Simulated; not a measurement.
# Site preference of a vacancy of B in random zinc-blende (B, In, Al)As solid solution (64 atoms), part 2 of 3

At which site of random zinc-blende (B, In, Al)As solid solution (64 atoms) does a vacancy of B cost least, and what about the site decides it?

Kohn-Sham DFT, PBE, PAW (set soft_1), plane waves.

The cell: 10 B, 32 As, 11 Al and 11 In. The Brillouin zone is sampled at Γ only, in a cell whose shortest periodic width is 11 Å.

So far. Step 2 (Single point at the start): The r.m.s. force at the start is 1.7 eV/Å. Step 3 (Relaxation): The relaxation converged after 8 steps, 23.9 eV below its start, with a largest force component of 0.034 eV/Å.

## 5. Vacancy of B, site B33

The site has 4 bonded neighbours (As4) at 2.12 Å on average, by cutoffs that count no bonds between two metal atoms or like ions. The change is made in the relaxed cell and the atoms are relaxed again.

input.yaml

```yaml
crystal:
  lattice:
    - [10.998, 0.0, 0.0]
    - [0.0, 10.998, 0.0]
    - [0.0, 0.0, 10.998]
  atoms:
    [... atom lines 1 to 29 left out ...]
    - { symbol: As, position: [0.37194, 0.63851, 0.87342] }
    - { symbol: In, position: [0.25434, 0.75417, 0.47865] }
    - { symbol: As, position: [0.41408, 0.88755, 0.58684] }
    - { symbol: As, position: [0.62217, 0.12583, 0.12506] }
    - { symbol: B, position: [0.49275, 0.233, 0.239] }
    - { symbol: As, position: [0.60165, 0.3547, 0.34179] }
    - { symbol: B, position: [0.74133, 0.01578, 0.23846] }
    [... atom lines 37 to 63 left out ...]
kpoints:
  mp_grid: { grid: [1, 1, 1] }
hamiltonian:
  xc: pbe
  pseudopotentials: { kind: paw, paw: { folder: soft_1 } }
scf:
  occupations: { method: gaussian, width: 0.025 }
output:
  forces: true
  eigenvalues: true
relax:
  f_tol: 0.05
  max_steps: 90
```

Run with:

```console
$ dft run input.yaml --threads 4 --pin off --max-ram 8192MiB --backend cpu --events-out ev --progress --plain --runs-dir out
```

Numbers of over 12 decimals in the logs are rounded to 6 here.

The program printed:

```text
[...]
Crystal: 63 atoms, lattice volume = 1330.274 Å³
Basis set: ecut = 420 eV, 25821 PW (Γ), exchange–correlation on 150×150×150 points (8 copies of the dense FFT grid, shifted against one another)
Bands: 410, of which v1, the nominal top of the filled ones, is band 342 counted from 1 (341 counted from 0)
Symmetry: 1 space group operations
[...]
k-points: 1
[...]
SCF iter   1: F=—  HF=-224296.267070 eV  |F-HF|=—  |Δ(HF+E_count)|=         —  Δρ=4.20e-2  dr2=4.18e1  ethr=3.10e-3  ⟨swp⟩=6.0  Hψ=1586  notcnv=0  defer=39
[...]
SCF iter   7: F=—  HF=-224288.231033 eV  |F-HF|=—  |Δ(HF+E_count)|=   8.67e-4  Δρ=8.02e-5  dr2=1.20e-4  ethr=1.53e-7  ⟨swp⟩=2.0  Hψ=692  notcnv=0  defer=60
SCF iter   8: F=-224288.231082 eV  HF=-224288.231075 eV  |F-HF|=7.08e-6  |Δ(HF+E_count)|=   4.23e-5  Δρ=2.76e-5  dr2=1.29e-5  ethr=9.15e-9  ⟨swp⟩=11.0  Hψ=2606  notcnv=0
SCF 1 converged in 8 iterations: F = -224288.231082 eV  dr2 = 1.29e-5
[...]
relax step   1: F+E_penalty+E_count = -224288.23108215 eV  Δ(F+E_penalty+E_count) = +0.000e0 eV  max|allowed force component| = 7.499e-1 eV/Å  Δτ_max = 0.0000 Å  (8 SCF iters, dr2 threshold 6.25e-5 eV, accepted)
[...]
relax step   2: F+E_penalty+E_count = -224288.61628178 eV  Δ(F+E_penalty+E_count) = -3.852e-1 eV  max|allowed force component| = 2.769e-1 eV/Å  Δτ_max = 0.1989 Å  (15 SCF iters, dr2 threshold 3.51e-5 eV, accepted)
[...]
relax step   3: F+E_penalty+E_count = -224288.74245280 eV  Δ(F+E_penalty+E_count) = -1.262e-1 eV  max|allowed force component| = 2.023e-1 eV/Å  Δτ_max = 0.1196 Å  (16 SCF iters, dr2 threshold 4.79e-6 eV, accepted)
relax step   4: F+E_penalty+E_count = -224288.77355811 eV  Δ(F+E_penalty+E_count) = -3.111e-2 eV  max|allowed force component| = 2.376e-1 eV/Å  Δτ_max = 0.2000 Å  (16 SCF iters, dr2 threshold 5.58e-6 eV, accepted)
relax step   5: F+E_penalty+E_count = -224288.80327516 eV  Δ(F+E_penalty+E_count) = -2.972e-2 eV  max|allowed force component| = 1.337e-1 eV/Å  Δτ_max = 0.0783 Å  (12 SCF iters, dr2 threshold 3.01e-5 eV, accepted)
relax step   6: F+E_penalty+E_count = -224288.81076989 eV  Δ(F+E_penalty+E_count) = -7.495e-3 eV  max|allowed force component| = 6.981e-2 eV/Å  Δτ_max = 0.0455 Å  (11 SCF iters, dr2 threshold 5.67e-6 eV, accepted)
[...]
relax step   7: F+E_penalty+E_count = -224288.81364647 eV  Δ(F+E_penalty+E_count) = -2.877e-3 eV  max|allowed force component| = 9.117e-3 eV/Å  Δτ_max = 0.0189 Å  (15 SCF iters, accepted)
SCF converged after 15 iterations
Free energy (F): -224288.813646 eV
[...]
Internal energy: -224288.799542 eV  (E = F + TS)
E sigma→0 (E₀):  -224288.806594 eV
Entropy (-TS):   -0.014105 eV (-0.224 meV/atom)
Fermi energy:    8.543355 eV
[...]
Σ components = -224288.813646   (vs F -224288.813646, Δ=0.00e0)
--- Forces (eV/Å), atoms counted from 1 ---
  atom   1  B     -0.00117413     0.00407875    -0.00458598
  atom   2  As     0.00283014    -0.00429426     0.00621170
  atom   3  Al     0.00094955    -0.00126072    -0.00814881
  atom   4  As    -0.00006102     0.00157081     0.00060310
[...]
atom  63  As    -0.00007845    -0.00247512    -0.00118352
  max |Σ_I F_I| component: 7.26e-5 eV/Å
--- Band table (eV) ---
[...]
--- Relaxed structure (7 steps of the walk, 7 accepted, 0 SCFs on fresh bases) ---
  F+E_penalty+E_count = -224288.81364647 eV   max|allowed force component| = 9.117e-3 eV/Å
  atoms:
    - { symbol: B, position: [-0.00144961, 0.019505, 0.014143] }
    - { symbol: As, position: [0.126879, 0.122782, 0.125301] }
    - { symbol: Al, position: [-0.00216371, 0.249329, 0.248328] }
    - { symbol: As, position: [0.141831, 0.379102, 0.358166] }
[...]
- { symbol: As, position: [0.877821, 0.876864, 0.613724] }
```

Run time: 2.4 min. Hardware: 4 threads of Arm Neoverse V2, shared host; peak memory 1.8 GiB.

The relaxation converged after 7 steps, 0.583 eV below its start, with a largest force component of 0.0091 eV/Å.

The surroundings of the place of the removed atom, after relaxation: 10 atoms, nearest first, with positions taken from that point. Atoms keep their numbers of the cell before the removal, where the removed atom was number 33.

```tsv
atom	x	y	z	distance (Å)	bonds
As14	-1.43	0.93	-0.81	1.88	4
As24	-1.53	-1.02	0.96	2.08	4
As60	1.10	-1.08	-1.52	2.17	3
As34	1.55	1.20	1.18	2.29	3
B35	0.02	2.35	2.38	3.35	4
In43	0.01	2.15	-2.74	3.48	4
B5	-2.65	0.01	2.37	3.55	4
In51	-0.03	-2.70	2.36	3.59	4
B7	-2.78	2.30	-0.01	3.60	4
B37	2.78	0.04	2.45	3.71	4
```

The column of bonds counts only the pairs As-As within 3.24 Å, As-Al within 2.98 Å, As-In within 3.12 Å, As-B within 2.48 Å; other neighbours, such as metal atoms beside each other in a compound, aren't counted, and periodic images can show an atom twice.

The largest move is 0.38 Å, by As14.

## 6. Vacancy of B, site B11

The site has 4 bonded neighbours (As4) at 2.15 Å on average. 

Input and log are left out; they have the form of those shown for this kind of step.

Elapsed: 2.5 min, on 4 threads of Arm Neoverse V2, shared host; peak memory 1.8 GiB; 9.5 min of CPU time.

The relaxation converged after 7 steps, 0.717 eV below its start, with a largest force component of 0.048 eV/Å.

## 7. Vacancy of B, site B1

The site has 4 bonded neighbours (As4) at 2.16 Å on average. 

Input and log are left out; they have the form of those shown for this kind of step.

Elapsed: 1.7 min, on 4 threads of Arm Neoverse V2, shared host; peak memory 1.8 GiB; 6.6 min of CPU time.

The relaxation converged after 5 steps, 0.727 eV below its start, with a largest force component of 0.037 eV/Å.

## 8. Vacancy of B, site B7

The site has 4 bonded neighbours (As4) at 2.13 Å on average. 

input.yaml, the sections that differ from step 5:

```yaml
crystal:
  lattice:
    - [10.998, 0.0, 0.0]
    - [0.0, 10.998, 0.0]
    - [0.0, 0.0, 10.998]
  atoms:
    [... atom lines 1 to 3 left out ...]
    - { symbol: As, position: [0.13729, 0.37291, 0.35497] }
    - { symbol: B, position: [0.26257, 0.01694, 0.23704] }
    - { symbol: As, position: [0.38747, 0.11628, 0.35507] }
    - { symbol: As, position: [0.35871, 0.34217, 0.13469] }
    - { symbol: Al, position: [0.99581, 0.0071, 0.49289] }
    - { symbol: As, position: [0.10703, 0.1308, 0.63931] }
    - { symbol: B, position: [0.00939, 0.23266, 0.77401] }
    [... atom lines 11 to 63 left out ...]
# kpoints, hamiltonian, scf, output, relax: as in step 5
```

The program printed:

```text
[...]
Crystal: 63 atoms, lattice volume = 1330.274 Å³
Basis set: ecut = 420 eV, 25821 PW (Γ), exchange–correlation on 150×150×150 points (8 copies of the dense FFT grid, shifted against one another)
Bands: 410, of which v1, the nominal top of the filled ones, is band 342 counted from 1 (341 counted from 0)
Symmetry: 1 space group operations
[...]
k-points: 1
[...]
SCF iter   1: F=—  HF=-224296.163294 eV  |F-HF|=—  |Δ(HF+E_count)|=         —  Δρ=4.18e-2  dr2=4.14e1  ethr=3.10e-3  ⟨swp⟩=6.0  Hψ=1585  notcnv=0  defer=37
[...]
SCF iter   8: F=—  HF=-224288.105583 eV  |F-HF|=—  |Δ(HF+E_count)|=   5.50e-4  Δρ=1.06e-4  dr2=3.88e-4  ethr=1.09e-7  ⟨swp⟩=2.0  Hψ=665  notcnv=0  defer=59
SCF iter   9: F=-224288.105590 eV  HF=-224288.105591 eV  |F-HF|=1.05e-6  |Δ(HF+E_count)|=   7.54e-6  Δρ=2.39e-5  dr2=1.60e-5  ethr=9.15e-9  ⟨swp⟩=13.0  Hψ=2522  notcnv=0
SCF 1 converged in 9 iterations: F = -224288.105590 eV  dr2 = 1.60e-5
[...]
relax step   1: F+E_penalty+E_count = -224288.10558970 eV  Δ(F+E_penalty+E_count) = +0.000e0 eV  max|allowed force component| = 8.528e-1 eV/Å  Δτ_max = 0.0000 Å  (9 SCF iters, dr2 threshold 6.25e-5 eV, accepted)
[...]
relax step   2: F+E_penalty+E_count = -224288.49044749 eV  Δ(F+E_penalty+E_count) = -3.849e-1 eV  max|allowed force component| = 3.213e-1 eV/Å  Δτ_max = 0.1948 Å  (11 SCF iters, dr2 threshold 4.55e-5 eV, accepted)
[...]
relax step   3: F+E_penalty+E_count = -224288.63651572 eV  Δ(F+E_penalty+E_count) = -1.461e-1 eV  max|allowed force component| = 1.708e-1 eV/Å  Δτ_max = 0.1818 Å  (17 SCF iters, dr2 threshold 6.45e-6 eV, accepted)
relax step   4: F+E_penalty+E_count = -224288.56324762 eV  Δ(F+E_penalty+E_count) = +7.327e-2 eV  max|allowed force component| = 3.469e-1 eV/Å  Δτ_max = 0.2000 Å  (18 SCF iters, dr2 threshold 4.14e-6 eV, rejected (line search))
relax step   5: F+E_penalty+E_count = -224288.70470591 eV  Δ(F+E_penalty+E_count) = -6.819e-2 eV  max|allowed force component| = 7.035e-2 eV/Å  Δτ_max = 0.0975 Å  (23 SCF iters, accepted)
relax step   6: F+E_penalty+E_count = -224288.71402238 eV  Δ(F+E_penalty+E_count) = -9.316e-3 eV  max|allowed force component| = 6.094e-2 eV/Å  Δτ_max = 0.0577 Å  (23 SCF iters, accepted)
relax step   7: F+E_penalty+E_count = -224288.71903168 eV  Δ(F+E_penalty+E_count) = -5.009e-3 eV  max|allowed force component| = 3.698e-2 eV/Å  Δτ_max = 0.0317 Å  (21 SCF iters, accepted)
relax step   8: F+E_penalty+E_count = -224288.72546988 eV  Δ(F+E_penalty+E_count) = -6.438e-3 eV  max|allowed force component| = 6.904e-2 eV/Å  Δτ_max = 0.0581 Å  (24 SCF iters, accepted)
relax step   9: F+E_penalty+E_count = -224288.77086710 eV  Δ(F+E_penalty+E_count) = -4.540e-2 eV  max|allowed force component| = 2.465e-1 eV/Å  Δτ_max = 0.1971 Å  (27 SCF iters, accepted)
relax step  10: F+E_penalty+E_count = -224288.87383943 eV  Δ(F+E_penalty+E_count) = -1.030e-1 eV  max|allowed force component| = 1.911e-1 eV/Å  Δτ_max = 0.1944 Å  (14 SCF iters, dr2 threshold 6.08e-5 eV, accepted)
relax step  11: F+E_penalty+E_count = -224288.93835057 eV  Δ(F+E_penalty+E_count) = -6.451e-2 eV  max|allowed force component| = 2.458e-1 eV/Å  Δτ_max = 0.1945 Å  (13 SCF iters, dr2 threshold 2.19e-5 eV, accepted)
relax step  12: F+E_penalty+E_count = -224288.96373372 eV  Δ(F+E_penalty+E_count) = -2.538e-2 eV  max|allowed force component| = 2.764e-1 eV/Å  Δτ_max = 0.1544 Å  (10 SCF iters, dr2 threshold 3.63e-5 eV, accepted)
relax step  13: F+E_penalty+E_count = -224289.00732989 eV  Δ(F+E_penalty+E_count) = -4.360e-2 eV  max|allowed force component| = 8.917e-2 eV/Å  Δτ_max = 0.0534 Å  (9 SCF iters, dr2 threshold 7.64e-5 eV, accepted)
relax step  14: F+E_penalty+E_count = -224289.01807628 eV  Δ(F+E_penalty+E_count) = -1.075e-2 eV  max|allowed force component| = 6.471e-2 eV/Å  Δτ_max = 0.0332 Å  (17 SCF iters, accepted)
relax step  15: F+E_penalty+E_count = -224289.02564357 eV  Δ(F+E_penalty+E_count) = -7.567e-3 eV  max|allowed force component| = 5.492e-2 eV/Å  Δτ_max = 0.0298 Å  (17 SCF iters, accepted)
relax step  16: F+E_penalty+E_count = -224289.03704029 eV  Δ(F+E_penalty+E_count) = -1.140e-2 eV  max|allowed force component| = 7.049e-2 eV/Å  Δτ_max = 0.1069 Å  (23 SCF iters, accepted)
relax step  17: F+E_penalty+E_count = -224288.93282438 eV  Δ(F+E_penalty+E_count) = +1.042e-1 eV  max|allowed force component| = 4.700e-1 eV/Å  Δτ_max = 0.2000 Å  (16 SCF iters, dr2 threshold 3.58e-6 eV, rejected (line search))
relax step  18: F+E_penalty+E_count = -224289.05309797 eV  Δ(F+E_penalty+E_count) = -1.606e-2 eV  max|allowed force component| = 5.783e-2 eV/Å  Δτ_max = 0.0957 Å  (22 SCF iters, accepted)
relax step  19: F+E_penalty+E_count = -224289.06642321 eV  Δ(F+E_penalty+E_count) = -1.333e-2 eV  max|allowed force component| = 6.390e-2 eV/Å  Δτ_max = 0.0961 Å  (21 SCF iters, accepted)
relax step  20: F+E_penalty+E_count = -224289.08884458 eV  Δ(F+E_penalty+E_count) = -2.242e-2 eV  max|allowed force component| = 9.310e-2 eV/Å  Δτ_max = 0.1435 Å  (14 SCF iters, dr2 threshold 2.75e-6 eV, accepted)
relax step  21: F+E_penalty+E_count = -224289.11808815 eV  Δ(F+E_penalty+E_count) = -2.924e-2 eV  max|allowed force component| = 1.179e-1 eV/Å  Δτ_max = 0.1951 Å  (15 SCF iters, dr2 threshold 8.67e-6 eV, accepted)
relax step  22: F+E_penalty+E_count = -224289.08188173 eV  Δ(F+E_penalty+E_count) = +3.621e-2 eV  max|allowed force component| = 3.010e-1 eV/Å  Δτ_max = 0.2000 Å  (14 SCF iters, dr2 threshold 1.39e-5 eV, rejected (line search))
relax step  23: F+E_penalty+E_count = -224289.14329766 eV  Δ(F+E_penalty+E_count) = -2.521e-2 eV  max|allowed force component| = 6.535e-2 eV/Å  Δτ_max = 0.0953 Å  (18 SCF iters, accepted)
relax step  24: F+E_penalty+E_count = -224289.14752154 eV  Δ(F+E_penalty+E_count) = -4.224e-3 eV  max|allowed force component| = 7.694e-2 eV/Å  Δτ_max = 0.0662 Å  (17 SCF iters, accepted)
relax step  25: F+E_penalty+E_count = -224289.15229512 eV  Δ(F+E_penalty+E_count) = -4.774e-3 eV  max|allowed force component| = 6.685e-2 eV/Å  Δτ_max = 0.0334 Å  (15 SCF iters, accepted)
relax step  26: F+E_penalty+E_count = -224289.15587505 eV  Δ(F+E_penalty+E_count) = -3.580e-3 eV  max|allowed force component| = 5.812e-2 eV/Å  Δτ_max = 0.0964 Å  (13 SCF iters, dr2 threshold 3.37e-6 eV, accepted)
relax step  27: F+E_penalty+E_count = -224289.16024436 eV  Δ(F+E_penalty+E_count) = -4.369e-3 eV  max|allowed force component| = 3.543e-2 eV/Å  Δτ_max = 0.0221 Å  (11 SCF iters, dr2 threshold 2.55e-6 eV, accepted)
[...]
relax step  28: F+E_penalty+E_count = -224289.16024545 eV  Δ(F+E_penalty+E_count) = -1.097e-6 eV  max|allowed force component| = 3.541e-2 eV/Å  Δτ_max = 0.0000 Å  (7 SCF iters, accepted)
SCF converged after 7 iterations
Free energy (F): -224289.160245 eV
[...]
Internal energy: -224289.146141 eV  (E = F + TS)
E sigma→0 (E₀):  -224289.153193 eV
Entropy (-TS):   -0.014105 eV (-0.224 meV/atom)
Fermi energy:    8.501411 eV
[...]
Σ components = -224289.160245   (vs F -224289.160245, Δ=0.00e0)
--- Forces (eV/Å), atoms counted from 1 ---
  atom   1  B      0.01742783     0.00752867    -0.00132697
  atom   2  As     0.00153456    -0.00197557    -0.00756088
  atom   3  Al    -0.00207152    -0.00070714     0.00448560
  atom   4  As    -0.00600232     0.00053014     0.00214630
[...]
atom  63  As     0.00354286     0.01209790     0.00200704
  max |Σ_I F_I| component: 5.71e-5 eV/Å
--- Band table (eV) ---
[...]
--- Relaxed structure (28 steps of the walk, 25 accepted, 0 SCFs on fresh bases) ---
  F+E_penalty+E_count = -224289.16024545 eV   max|allowed force component| = 3.541e-2 eV/Å
  atoms:
    - { symbol: B, position: [-0.00321583, 0.015283, 0.010264] }
    - { symbol: As, position: [0.141051, 0.106128, 0.126723] }
    - { symbol: Al, position: [0.00692586, 0.245203, 0.235437] }
    - { symbol: As, position: [0.141680, 0.372318, 0.357261] }
[...]
- { symbol: As, position: [0.879241, 0.870052, 0.622238] }
```

Run time: 11 min. Hardware: 4 threads; peak memory 1.8 GiB.

The relaxation converged after 28 steps, 1.05 eV below its start, with a largest force component of 0.035 eV/Å.

The surroundings of the place of the removed atom, after relaxation: 10 atoms, nearest first, with positions taken from that point. Atoms keep their numbers of the cell before the removal, where the removed atom was number 7.

```tsv
atom	x	y	z	distance (Å)	bonds
As14	0.83	-0.51	0.00	0.97	5
As2	-1.18	-1.37	1.23	2.19	4
As12	-1.36	1.07	-1.62	2.37	4
As8	1.49	1.33	1.55	2.53	4
B33	2.32	-2.00	0.40	3.09	4
B5	0.10	-2.43	2.62	3.58	4
Al3	-2.66	0.16	2.43	3.60	4
B1	-2.77	-2.37	-0.05	3.65	4
B21	0.11	2.65	2.56	3.68	4
In17	-2.64	2.73	-0.14	3.80	4
```

The column of bonds counts only the pairs As-As within 3.24 Å, As-Al within 2.98 Å, As-In within 3.18 Å, As-B within 2.48 Å; other neighbours, such as metal atoms beside each other in a compound, aren't counted, and periodic images can show an atom twice.

The largest move is 1.45 Å, by As60.

(Continued in part 3 of 3.)

[Logs are printed without paths, hosts, clocks, repeated set-up lines and the standing remarks that a program may print on its own settings, such as how far it seeks lower states.]

[Hosts, paths, dates, database ids (printed as entryN), source tags and the programs' standing remarks are cut or masked in the printed files.]
